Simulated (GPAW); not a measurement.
TlS (GaSe-type monolayer), treated twice.

The cell holds 4 atoms: 2 Tl and 2 S. Cell: a = 3.899 Å, b = 3.899 Å, c = 15.900 Å, α = 90.0°, β = 90.0°, γ = 120.0°. Vacuum lies along c.

```
Tl S
1.0
     3.89890    0.00000    0.00000
    -1.94945    3.37655    0.00000
     0.00000    0.00000   15.90000
Tl S
2 2
Direct
  0.33333 0.66667 0.58736
  0.33333 0.66667 0.41264
  0.66667 0.33333 0.66406
  0.66667 0.33333 0.33594
```

The structure was relaxed with LDA. The runs that relaxed it are not among those shown. Spin-orbit coupling is left out unless a run names it.

The first (GPAW, one-shot HSE06 on LDA, PAW, 6×6×1 mesh, static) moved the gap on the mesh from 1.02 eV to 1.73 eV.

Question: What gap does the second give (GPAW, G0W0 on LDA, PAW, 6×6×1 mesh, 158 bands, screening to 48 eV, full frequency, Hilbert transform)?

2.24 eV, that is +0.51 eV from the first. The hybrid holds a fixed share of exchange, while G0W0 computes the screening of this system.

These stock PAW sets were not made for GW.

In the G0W0 run levels were corrected at 2 k points alone, so a gap called «on the mesh» is the least over those, and an edge elsewhere would be missed.

Wall times in the study that this comes from, which may hold more runs than are used here (GPAW, TlS, 4 atoms, cutoff 450 eV):

| run | level | k-mesh | bands | screening cutoff | frequencies | hardware | wall time |
| --- | --- | --- | --- | --- | --- | --- | --- |
| SCF | LDA | 9×9×1 | – | – | – | 8 MPI ranks of Arm Neoverse V1, shared host | 9.4 s |
| states at fixed density | LDA | 6×6×1 | 350 | – | – | 7 MPI ranks of Arm Neoverse V1, shared host | 2 min |
| G0W0 | LDA | 6×6×1 | 158 | 48 eV | full frequency | 8 MPI ranks of Arm Neoverse V1, shared host | 98 s |
| hybrid levels | HSE06 on LDA | 6×6×1 | – | – | – | 8 MPI ranks of Arm Neoverse V1, overloaded host | 11 s |

Each time is that of one step. Some steps read the files of earlier runs, which need not all be listed here.

[Paths, hosts, dates, memory and timing lines, banners, echoed tables and standing remarks are left out of the program output.]

[Logs are printed without paths, hosts, clocks, repeated set-up lines and the standing remarks that a program may print on its own settings, such as how far it seeks lower states.]

[Runs of the session that timed out or met a known fault of the program may be left out.]

[Hosts, paths, dates, database ids (printed as entryN), source tags and the programs' standing remarks are cut or masked in the printed files.]
